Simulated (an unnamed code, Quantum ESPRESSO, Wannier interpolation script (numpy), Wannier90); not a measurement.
# 2H TaSSe monolayer: intrinsic spin Hall effect, part 2 of 2

Wanted: a Wannier model of 2H TaSSe monolayer with spin–orbit coupling and its spin Hall conductivity.

Quantum ESPRESSO and Wannier90; PBE, plane waves, spinors with spin–orbit coupling; Wannier interpolation.

So far. Step 4 (The state with spin–orbit coupling): The run, held to time reversal, converged; its Fermi energy lies at 0.44 eV on this program's zero.

## 8. Wannier90

Level of this step: PBE plane-wave DFT on spinors with spin-orbit coupling, PseudoDojo norm-conserving fully relativistic potentials; Wannier functions (Wannier90).

The subspace is chosen for smoothness across the zone with the frozen states kept; with no localisation steps the functions are the projections of the trial orbitals on that subspace.

File w.win:

```
num_wann = 28
num_bands = 94
exclude_bands = 1-18
dis_win_max = 21.7
dis_froz_max = 3.44
dis_num_iter = 100
dis_conv_tol = 1e-7
dis_mix_ratio = 0.8
num_iter = 0
conv_tol = 1e-6
conv_window = 4
num_print_cycles = 50
guiding_centres = true
spinors = true
spn_formatted = true
write_u_matrices = true
begin projections
f=0.000000,-0.000000,0.504364:s;d
f=0.333333,0.666667,0.594859:s;p
f=0.333333,0.666667,0.400778:s;p
end projections
begin unit_cell_cart
ang
 3.40714844 0.00000000 0.00000000
 -1.70357422 2.95067710 0.00000000
 0.00000000 0.00000000 16.66000000
end unit_cell_cart
begin atoms_frac
Ta 0.00000000 -0.00000000 0.50436371
S 0.33333333 0.66666667 0.59485867
Se 0.33333333 0.66666667 0.40077762
end atoms_frac
mp_grid = 5 5 1
begin kpoints
 0.0000000000 0.0000000000 0.0000000000
 0.0000000000 0.2000000000 0.0000000000
 0.0000000000 0.4000000000 0.0000000000
 ... (the rest of the uniform mesh)
end kpoints
```

On the command line:

```console
> OMP_NUM_THREADS=1 mpirun -n 4 wannier90.x w > wannier90.out
```

What it wrote:

```text
[excerpt: banners, tables of k-points and intermediate centres left out]
                                    SYSTEM
                                    ------
                              Lattice Vectors (Ang)
                    a_1     3.407148   0.000000   0.000000
                    a_2    -1.703574   2.950677   0.000000
                    a_3     0.000000   0.000000  16.660000
                   Unit Cell Volume:     167.48956  (Ang^3)
                        Reciprocal-Space Vectors (Ang^-1)
                    b_1     1.844118   1.064702  -0.000000
                    b_2     0.000000   2.129405   0.000000
                    b_3     0.000000  -0.000000   0.377142
 *----------------------------------------------------------------------------*
 |   Site       Fractional Coordinate          Cartesian Coordinate (Ang)     |
 +----------------------------------------------------------------------------+
 | ta   1   0.00000   0.00000   0.50436   |    0.00000   0.00000   8.40270    |
 | s    1   0.33333   0.66667   0.59486   |   -0.00000   1.96712   9.91035    |
 | se   1   0.33333   0.66667   0.40078   |   -0.00000   1.96712   6.67696    |
 *----------------------------------------------------------------------------*
                                ------------
[... cut ...]
  WF centre and spread   10  (  0.000000, -0.147610,  8.421032 )     1.71357477
  WF centre and spread   11  (  0.000000,  0.147901,  8.421032 )     1.71371534
  WF centre and spread   12  (  0.000000,  0.147901,  8.421032 )     1.71371534
  WF centre and spread   13  ( -0.000016,  1.967128,  9.873647 )     1.29073963
  WF centre and spread   14  ( -0.000016,  1.967128,  9.873647 )     1.29073963
  WF centre and spread   15  ( -0.000000,  1.967118,  9.792059 )     1.99597037
  WF centre and spread   16  ( -0.000000,  1.967118,  9.792059 )     1.99597037
  WF centre and spread   17  (  0.000017,  2.061825,  9.726726 )     1.85898414
  WF centre and spread   18  (  0.000017,  2.061825,  9.726726 )     1.85898414
  WF centre and spread   19  ( -0.000000,  1.869121,  9.726725 )     1.85911074
  WF centre and spread   20  ( -0.000000,  1.869121,  9.726725 )     1.85911074
  WF centre and spread   21  ( -0.000015,  1.967127,  6.682837 )     1.02143640
  WF centre and spread   22  ( -0.000015,  1.967127,  6.682837 )     1.02143640
  WF centre and spread   23  ( -0.000001,  1.967119,  6.623337 )     1.66112512
  WF centre and spread   24  ( -0.000001,  1.967119,  6.623337 )     1.66112512
  WF centre and spread   25  (  0.000014,  1.905825,  6.596234 )     1.51621843
  WF centre and spread   26  (  0.000014,  1.905825,  6.596234 )     1.51621843
  WF centre and spread   27  ( -0.000001,  2.030147,  6.596233 )     1.51624826
  WF centre and spread   28  ( -0.000001,  2.030147,  6.596233 )     1.51624826
  Sum of centres and spreads ( -0.000014, 31.470590,229.866072 )    47.14766743
         Spreads (Ang^2)       Omega I      =    32.483966168
        ================       Omega D      =     0.105019354
                               Omega OD     =    14.558681982
    Final Spread (Ang^2)       Omega Total  =    47.147667504
 Writing checkpoint file w.chk... done
 *---------------------------------------------------------------------------*
 |                               PLOTTING                                    |
 *---------------------------------------------------------------------------*
 *===========================================================================*
 *===========================================================================*
 All done: wannier90 exiting
```

Wannier90's subspace iteration was stopped at its cap, which is common practice; the check of the interpolation is the first test of the model.

Read from the output:

```yaml
gauge_invariant_spread: 32.48 Å²
diagonal_spread: 0.1050 Å²
off_diagonal_spread: 14.56 Å²
total_spread: 47.15 Å²
```

## 9. Check of the interpolation

Before any sum the model is held against the path.

File w.win:

```
(the same file with)
geninterp = true
```

On the command line:

```console
> OMP_NUM_THREADS=1 postw90.x w > geninterp.out
```

What it wrote:

```text
[excerpt: banners, tables of k-points and intermediate centres left out]
                                    SYSTEM
                                    ------
                              Lattice Vectors (Ang)
                    a_1     3.407148   0.000000   0.000000
                    a_2    -1.703574   2.950677   0.000000
                    a_3     0.000000   0.000000  16.660000
                   Unit Cell Volume:     167.48956  (Ang^3)
                        Reciprocal-Space Vectors (Ang^-1)
                    b_1     1.844118   1.064702  -0.000000
                    b_2     0.000000   2.129405   0.000000
                    b_3     0.000000  -0.000000   0.377142
 *----------------------------------------------------------------------------*
 |   Site       Fractional Coordinate          Cartesian Coordinate (Ang)     |
 +----------------------------------------------------------------------------+
 | ta   1   0.00000   0.00000   0.50436   |    0.00000   0.00000   8.40270    |
 | s    1   0.33333   0.66667   0.59486   |   -0.00000   1.96712   9.91035    |
 | se   1   0.33333   0.66667   0.40078   |   -0.00000   1.96712   6.67696    |
 *----------------------------------------------------------------------------*
 *-------------------------------- POSTW90 -----------------------------------*
 |  Number of Wannier Functions               :                28             |
 |  Number of electrons per state             :                 1             |
 |  Scissor shift applied to conduction bands :             0.000             |
 |  Number of valence bands                   :       not defined             |
 |  Fermi energy (eV)                         :             0.000             |
 |  Output verbosity (1=low, 5=high)          :                 1             |
[... cut ...]
 *----------------------------------------------------------------------------*
 *----------------------------------------------------------------------------*
 *------------------------Generic Band Interpolation--------------------------*
 |  Compute Properties at given k-points      :                 T             |
 |  Calculate band gradients                  :                 F             |
 |  Write data into a single file             :                 T             |
 *----------------------------------------------------------------------------*
 *---------------------------------- K-MESH ----------------------------------*
 +----------------------------------------------------------------------------+
 |                    Distance to Nearest-Neighbour Shells                    |
 |                    ------------------------------------                    |
 |          Shell             Distance (Ang^-1)          Multiplicity         |
 |          -----             -----------------          ------------         |
 +----------------------------------------------------------------------------+
 | The b-vectors are chosen automatically                                     |
 | The following shells are used:                       1,  2                 |
 +----------------------------------------------------------------------------+
 |                        Shell   # Nearest-Neighbours                        |
 |                        -----   --------------------                        |
 |                          1               2                                 |
 |                          2               6                                 |
 +----------------------------------------------------------------------------+
 | Completeness relation is fully satisfied [Eq. (B1), PRB 56, 12847 (1997)]  |
 +----------------------------------------------------------------------------+
 |                  b_k Vectors (Ang^-1) and Weights (Ang^2)                  |
 |                  ----------------------------------------                  |
 |            No.         b_k(x)      b_k(y)      b_k(z)        w_b           |
 |            ---        --------------------------------     --------        |
 +----------------------------------------------------------------------------+
 |                           b_k Directions (Ang^-1)                          |
 |                           -----------------------                          |
 |            No.           x           y           z                         |
 |            ---        --------------------------------                     |
 +----------------------------------------------------------------------------+
 Reading restart information from file w.chk :
 written on   at 23:13:54 ... done
 *---------------------------------------------------------------------------*
 |                      Generic Band Interpolation routines                  |
 *---------------------------------------------------------------------------*
 |                                All done.                                  |
 *---------------------------------------------------------------------------*
 *===========================================================================*
 *===========================================================================*
 All done: postw90 exiting
```

Wannier model against the run's bands. Electronic bands along the path, in eV, zero at the Fermi level; # counts the bands kept:

```csv
point,#9,#10,#11,#12,#13,#14,#15,#16
Γ,-1.03,-1.03,-0.84,-0.84,0.92,0.92,3.25,3.25
halfway,-1.52,-1.48,-1.25,-1.22,-0.03,-0.01,2.56,2.83
M,-1.64,-1.64,-0.99,-0.99,-0.24,-0.24,3.25,3.25
halfway,-2.49,-2.26,-1.62,-1.61,0.04,0.31,2.75,2.93
K,-2.88,-2.69,-1.77,-1.71,0.43,0.81,2.12,2.14
halfway,-1.93,-1.77,-1.16,-0.99,-0.12,0.03,2.39,2.54
Γ,-1.03,-1.03,-0.84,-0.84,0.92,0.92,3.25,3.25
```

The same for DFT:

```csv
point,#9,#10,#11,#12,#13,#14,#15,#16
Γ,-1.03,-1.03,-0.84,-0.84,0.92,0.92,3.04,3.04
M,-1.63,-1.63,-1.04,-1.04,-0.31,-0.31,3.19,3.19
K,-2.87,-2.71,-1.79,-1.74,0.42,0.79,2.14,2.15
Γ,-1.03,-1.03,-0.84,-0.84,0.92,0.92,3.04,3.04
```

Numbers from this step:

```
miss along the path near the Fermi energy, r.m.s.  : 0.0246 eV
miss along the path near the Fermi energy, largest : 0.0709 eV
```

## 10. Berry-phase sums

Now the model is summed over the zone. Several meshes show the convergence; the finer ones use the symmetry of the state to skip equivalent points.

A script takes Wannier90's subspace and gauge as they are, with no iterations of its own, and reads the exact spin matrices. Pairs of states closer than 0.02 eV are damped in the spin and orbital sums (the key broadening serves the optics alone). Meshes are rounded to multiples of the Wannier mesh, and the results are averaged over the point group, which imposes its zeros and equalities. The cell holds 16.7 Å along the normal, vacuum included. Logs give S/cm of that cell; tables and results give the sheet's conductance, and components with a current or field along the normal have no meaning.

File berry.in:

```
seed = w
model = wannier90
reduce_mesh = true
fermi_energy = 0.43838
temperature = 100
threads = 4
electrons = 17
meshes = 55 55 1  120 120 1  175 175 1
outer_window = -13.83 21.7
frozen_window = -13.83 3.44
broadening = 0.2
plane = -0.5 -0.5 -0.0  1 0 0  0 1 0
plane_points = 61
node_window = 0.2
node_mesh = 14
```

On the command line:

```console
> python berry.py berry.in
```

What it wrote:

```text
Wannier interpolation of Berry-phase quantities

 bands 94, functions 28, k-points 25 (5 5 1), neighbours 8
 states in the outer window: 76 to 92; frozen: 18 to 22
 subspace: Omega_I = 32.4840 A^2 [...]; least singular value of the projections 2.21e-01; [...]; share on the trial orbitals 0.9172
 total spread 47.1477 A^2
   n      centre (A)                     spread (A^2)
   1    0.0000    0.0000    7.6198     2.5344
   2    0.0000    0.0000    7.6198     2.5344
   3    0.0000    0.0000    8.3624     1.7595
   4    0.0000    0.0000    8.3624     1.7595
   5    0.0000    0.0208    8.2455     1.5664
   6    0.0000    0.0208    8.2455     1.5664
[...]
sums are averaged over 12 operations of the point group (6 with time reversal)
 Fermi level of the model for 17 electrons at 100 K: 0.4398 eV (+1 meV from the typed one)
 model ready after 1 s

 anomalous Hall conductivity at the Fermi level (S/cm)
   mesh            T = 0: yz          zx          xy    |  T: yz          zx          xy       seconds   points summed
   55   55    1          0.0         0.0         0.0  |         0.0         0.0         0.0       1.1      3025
  120  120    1          0.0         0.0         0.0  |         0.0         0.0         0.0       0.6      1525
  175  175    1          0.0         0.0         0.0  |         0.0         0.0         0.0       1.2      3000
 mesh 55 55 1: spin Hall z:xy x:yz y:zx     -24.7      10.9      10.2; orbital     193.8     -10.0     122.1; Nernst   0.000   0.000   0.000
 mesh 120 120 1: spin Hall z:xy x:yz y:zx     -25.0      10.7      10.0; orbital     193.3      -9.8     122.5; Nernst   0.000   0.000   0.000
 mesh 175 175 1: spin Hall z:xy x:yz y:zx     -23.0      10.7      10.0; orbital     193.4      -9.9     122.4; Nernst   0.000   0.000   0.000
 largest part removed by the averaging on the shifted mesh 55 55 1 (noise of model and mesh): ahc 0, shc 30, ohc 5

 at the Fermi level, T = 100 K: states below 16.999, density of states 2.876 /eV a cell
[...]
plasma energies xx yy zz (eV):    2.060    2.060    0.000
[...]
spin Hall conductivity ((hbar/e) S/cm); rows current, columns field
   x        61.6        0.0        0.0
             0.0      -61.6       10.7
             0.0      -10.0        0.0
   y         0.0      -61.6      -10.7
           -61.6        0.0        0.0
            10.0        0.0        0.0
   z         0.0      -23.0        0.0
            23.0        0.0        0.0
             0.0        0.0        0.0
 orbital (atom-centred) Hall conductivity ((hbar/e) S/cm); rows current, columns field
   x        54.5        0.0        0.0
             0.0      -54.5       -9.9
             0.0     -122.4        0.0
   y         0.0      -54.5        9.9
           -54.5        0.0        0.0
           122.4        0.0        0.0
   z         0.0      193.4        0.0
          -193.4        0.0        0.0
             0.0        0.0        0.0
 Berry curvature dipole D_ab:   0.0000   0.0015   0.0000  -0.0015   0.0000   0.0000   0.0000   0.0000   0.0000

[...]
curvature map on 61 x 61 points: largest |Omega| x y z (A^2)        1.4        1.5        5.1

 touching points of neighbouring bands within 0.2 eV: 0 found (0 s; the search isn't exhaustive)
    k (fractional)              lower band  E-EF (eV)  Chern number

 done after 6 s
```

Run time: 6 s. Hardware: 4 threads; peak memory 0.19 GiB; 15 s of CPU time.

The model follows the run's bands within 1.5 eV of the Fermi energy to 25 meV r.m.s. and 71 meV at worst, inside the 50 and 400 meV that were set as limits.

On the meshes from coarse to fine the spin Hall component z:xy at 100 K reads -0.106, -0.108 and -0.099 (hbar/e) e²/h. The value is small, and the last step changes it by about 0.009.

T = 100 K, mesh [175, 175, 1]. Spin Hall conductivity, z:xy against shift of the Fermi energy, zero at the neutral filling:

```csv
shift of the Fermi energy (eV),"spin Hall conductivity, z:xy ((hbar/e) e²/h)"
-1.50,-0.713
-1.35,-0.037
-1.20,-0.389
-1.05,0.707
-0.95,0.434
-0.80,0.027
-0.65,0.027
-0.50,0.027
-0.35,0.065
-0.20,-0.053
-0.05,-0.12
0.00,-0.099
0.05,-0.078
0.20,-0.056
0.35,-0.072
0.50,0.008
0.65,0.102
0.80,0.206
0.95,0.035
1.05,0.028
1.20,0.028
1.35,0.028
1.50,0.028
```

The orbital current is built from atom-centred L of all projected shells; its size, and at times its sign, hang on that choice and on the model.

T = 100 K, mesh [175, 175, 1]. Table of orbital Hall conductivity, z:xy by shift of the Fermi energy, zero at the neutral filling:

```csv
shift of the Fermi energy (eV),"orbital Hall conductivity, z:xy ((hbar/e) e²/h)"
-1.50,1.07
-1.40,1.70
-1.30,0.95
-1.20,0.241
-1.10,-1.25
-1.00,-0.839
-0.90,-0.296
-0.80,-0.141
-0.65,-0.141
-0.55,-0.141
-0.45,-0.17
-0.35,0.131
-0.25,0.46
-0.15,0.677
-0.05,0.786
0.00,0.832
0.05,0.877
0.15,0.969
0.25,1.07
0.35,1.20
0.45,1.37
0.55,1.47
0.65,1.57
0.80,1.76
0.90,1.81
1.00,1.76
1.10,1.76
1.20,1.76
1.30,1.76
1.40,1.76
1.50,1.76
```

Sign(Ω) log10(1 + |Ω|/Å²), Ω along z of the filled states over k along [1.0, 0.0, 0.0] and k along [0.0, 1.0, 0.0].

Ten even steps from '0' (-0.590) to '9' (0.590), each cell a mean:
```
532344333344323685566555465576
764221333331124675661000013656
576432001200124576551011110165
577753200100023578664011111026
569876421101123678866411111006
657998745222244579996651011006
556899755432234557997666310016
557989876544334567898876564366
578999877655444567788999865665
777788767665555556677688777666
666666656555555445555466666666
333333335444455444444343333333
333222113223344444433232112222
433431000112234555443221000124
336534321101234566554321010244
389986333200244567765442001344
399889843300024557777452100243
399888885331123678898875321034
379888889533124679998997642224
438988889844324578997899765324
343689999833423578866666877532
324435444334413676556666556764
```
Columns: k along [1.0, 0.0, 0.0] from -0.5 to 0.5; rows upwards: k along [0.0, 1.0, 0.0] from -0.5 to 0.5.

## 11. Outcome

| Property | Result |
| --- | --- |
| spin Hall conductivity z:xy (spin:current,field) at 100 K | -0.099 (hbar/e) e²/h |
| orbital Hall conductivity z:xy at 100 K, atom-centred L of all projected shells | 0.832 (hbar/e) e²/h |
| Wannier functions | 28, miss along the path 25 meV r.m.s. near the Fermi energy |

In words: The spin Hall conductivity z:xy is -0.099 (hbar/e) e²/h. The largest component of the tensor is another one, x:xx with 0.265 on the last mesh and 0.255 on the one before. In doubt: the spin Hall value (on the coarsest mesh the averaging over the point group removed a part that isn't small against it). The curvature on the map reaches about 5.1 Å². Only the intrinsic part is computed; wherever there are carriers, scattering adds side-jump and skew parts of either sign.

[Logs and program files are shortened in this print: banners, set-up blocks, solver, clock and traceback lines can be left out without a mark of their own.]

[Logs are printed without paths, hosts, clocks, repeated set-up lines and the standing remarks that a program may print on its own settings, such as how far it seeks lower states.]

[Hosts, paths, dates, database ids (printed as entryN), source tags and the programs' standing remarks are cut or masked in the printed files.]

[Where a cell is said to come from a database of computed structures, the database is the Materials Project.]

[Lattice constants of own cells that a recipe calls measured were typed without a cited source.]

[This study's Quantum ESPRESSO runs used version 7.5.]
